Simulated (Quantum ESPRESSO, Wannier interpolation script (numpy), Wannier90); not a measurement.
# Spin Hall response of 1T TaS2 monolayer, part 3 of 3

How well does 1T TaS2 monolayer turn a charge current into a spin current?

Quantum ESPRESSO and Wannier90; PBE, plane waves, spinors with spin–orbit coupling; Wannier interpolation.

So far. Step 10 (Sums over the zone): The model follows the run's bands within 1.5 eV of the Fermi energy to 31 meV r.m.s. and 112 meV at worst, inside the 50 and 400 meV that were set as limits. Step 10 (Sums over the zone): On the meshes from coarse to fine the spin Hall component z:xy at 100 K reads -0.090, -0.090 and -0.090 (hbar/e) e²/h. The value is small.

### 10. Sums over the zone (continued)

Level of this step: Wannier interpolation of PBE plane-wave DFT on spinors with spin-orbit coupling, PseudoDojo norm-conserving fully relativistic potentials; rigid bands, intrinsic parts (Wannier interpolation script (numpy)).

T = 100 K, mesh [180, 180, 1]. The spin Hall conductivity, z:xy by shift of the Fermi energy, zero at the neutral filling:

| shift of the Fermi energy (eV) | spin Hall conductivity, z:xy ((hbar/e) e²/h) |
| --- | --- |
| -1.50 | 0.149 |
| -1.40 | 0.163 |
| -1.30 | 0.186 |
| -1.20 | 0.219 |
| -1.10 | 0.264 |
| -1.00 | 0.266 |
| -0.90 | 0.183 |
| -0.80 | -0.025 |
| -0.65 | -0.058 |
| -0.55 | -0.062 |
| -0.45 | -0.065 |
| -0.35 | -0.068 |
| -0.25 | -0.071 |
| -0.15 | -0.076 |
| -0.05 | -0.083 |
| 0.00 | -0.09 |
| 0.05 | -0.139 |
| 0.15 | -0.202 |
| 0.25 | -0.122 |
| 0.35 | -0.143 |
| 0.45 | -0.156 |
| 0.55 | -0.177 |
| 0.65 | -0.244 |
| 0.80 | -0.297 |
| 0.90 | -0.298 |
| 1.00 | -0.309 |
| 1.10 | -0.324 |
| 1.20 | -0.331 |
| 1.30 | -0.283 |
| 1.40 | 0 |
| 1.50 | 0.078 |

### 11. Spin Hall conductivity by postw90

postw90 gives one component by its own formula, as a check of size and sign.

w.win reads:

```
(the same file with)
berry = true
berry_task = shc
shc_method = qiao
berry_kmesh = 55 55 1
shc_alpha = 1
shc_beta = 2
shc_gamma = 3
kubo_adpt_smr = false
kubo_smr_fixed_en_width = 0.1
fermi_energy_min = -0.4338
fermi_energy_max = 1.5662
fermi_energy_step = 0.1
```

The run is started by

```bash
OMP_NUM_THREADS=1 mpirun -n 4 postw90.x w > shc.out
```

Log:

```text
[excerpt: banners, tables of k-points and intermediate centres left out]
                                    SYSTEM
                                    ------
                              Lattice Vectors (Ang)
                    a_1     3.378389   0.000000   0.000000
                    a_2    -1.689194   2.925770   0.000000
                    a_3     0.000000   0.000000  16.170000
                   Unit Cell Volume:     159.83058  (Ang^3)
                        Reciprocal-Space Vectors (Ang^-1)
                    b_1     1.859817   1.073766  -0.000000
                    b_2     0.000000   2.147532   0.000000
                    b_3     0.000000  -0.000000   0.388571
 *----------------------------------------------------------------------------*
 |   Site       Fractional Coordinate          Cartesian Coordinate (Ang)     |
 +----------------------------------------------------------------------------+
 | ta   1   0.00000   0.00000   0.50000   |    0.00000   0.00000   8.08500    |
 | s    1   0.33333   0.66667   0.59484   |   -0.00000   1.95051   9.61852    |
 | s    2   0.66667   0.33333   0.40516   |    1.68919   0.97526   6.55148    |
 *----------------------------------------------------------------------------*
 *-------------------------------- POSTW90 -----------------------------------*
 |  Number of Wannier Functions               :                28             |
 |  Number of electrons per state             :                 1             |
 |  Scissor shift applied to conduction bands :             0.000             |
 |  Number of valence bands                   :       not defined             |
 |  Fermi energy     :      21 steps from   -0.434 to    1.566 eV             |
 |  Output verbosity (1=low, 5=high)          :                 1             |
[... cut ...]
 | Completeness relation is fully satisfied [Eq. (B1), PRB 56, 12847 (1997)]  |
 +----------------------------------------------------------------------------+
 |                  b_k Vectors (Ang^-1) and Weights (Ang^2)                  |
 |                  ----------------------------------------                  |
 |            No.         b_k(x)      b_k(y)      b_k(z)        w_b           |
 |            ---        --------------------------------     --------        |
 +----------------------------------------------------------------------------+
 |                           b_k Directions (Ang^-1)                          |
 |                           -----------------------                          |
 |            No.           x           y           z                         |
 |            ---        --------------------------------                     |
 +----------------------------------------------------------------------------+
 Reading restart information from file w.chk :
 written on   at 00:13:55 ... done
 Reading overlaps from w.mmn in get_AA_R
 Computed and read Wannier centres different. This can happen for guiding_centres=T
 Reading spin matrices from w.spn in get_SS_R : Created
 Reading spin matrices from w.spn in get_SHC_R : Created
 Reading overlaps from w.mmn in get_SHC_R
 Properties calculated in module  b e r r y
   * Spin Hall Conductivity
     Qiao's SHC (Phys.Rev.B 98.214402)
     Fermi energy scan
 Calculation started
 Interpolation grid: 55 55 1
 Using fixed smearing
       fixed smearing width    0.100 eV
 Output data files related to Spin Hall conductivity:
   * w-shc-fermiscan.dat
 All done: postw90 exiting
```

Hardware: 4 MPI ranks of Arm Neoverse V2, shared host.

T = 0 K, mesh [55, 55, 1]. Table of spin Hall conductivity, z:xy by shift of the Fermi energy, zero at the Fermi energy typed for the model:

| shift of the Fermi energy (eV) | spin Hall conductivity, z:xy ((hbar/e) e²/h) |
| --- | --- |
| -1.000 | 0.19 |
| -0.900 | 0.089 |
| -0.800 | -0.053 |
| -0.700 | -0.055 |
| -0.600 | -0.059 |
| -0.500 | -0.061 |
| -0.400 | -0.063 |
| -0.300 | -0.066 |
| -0.200 | -0.069 |
| -0.100 | -0.074 |
| 0.000 | -0.084 |
| 0.100 | -0.212 |
| 0.200 | -0.153 |
| 0.300 | -0.148 |
| 0.400 | -0.159 |
| 0.500 | -0.169 |
| 0.600 | -0.211 |
| 0.700 | -0.269 |
| 0.800 | -0.259 |
| 0.900 | -0.246 |
| 1.000 | -0.234 |

The scan is centred on the Fermi energy typed for the model. At zero temperature and on this coarse mesh it is a rough check: at zero shift it gives -0.084 against -0.090 from the script's dense sum.

### 12. Outcome

| Item | Value |
| --- | --- |
| spin Hall conductivity z:xy (spin:current,field) at 100 K | -0.09 (hbar/e) e²/h |
| Wannier functions | 28, miss along the path 31 meV r.m.s. near the Fermi energy |

The spin Hall conductivity z:xy is -0.09 (hbar/e) e²/h. Only the intrinsic part is computed; wherever there are carriers, scattering adds side-jump and skew parts of either sign.

[Logs and program files are shortened in this print: banners, set-up blocks, solver, clock and traceback lines can be left out without a mark of their own.]

[Logs are printed without paths, hosts, clocks, repeated set-up lines and the standing remarks that a program may print on its own settings, such as how far it seeks lower states.]

[Hosts, paths, dates, database ids (printed as entryN), source tags and the programs' standing remarks are cut or masked in the printed files.]

[Where a cell is said to come from a database of computed structures, the database is the Materials Project.]

[Lattice constants of own cells that a recipe calls measured were typed without a cited source.]

[This study's Quantum ESPRESSO runs used version 7.5.]
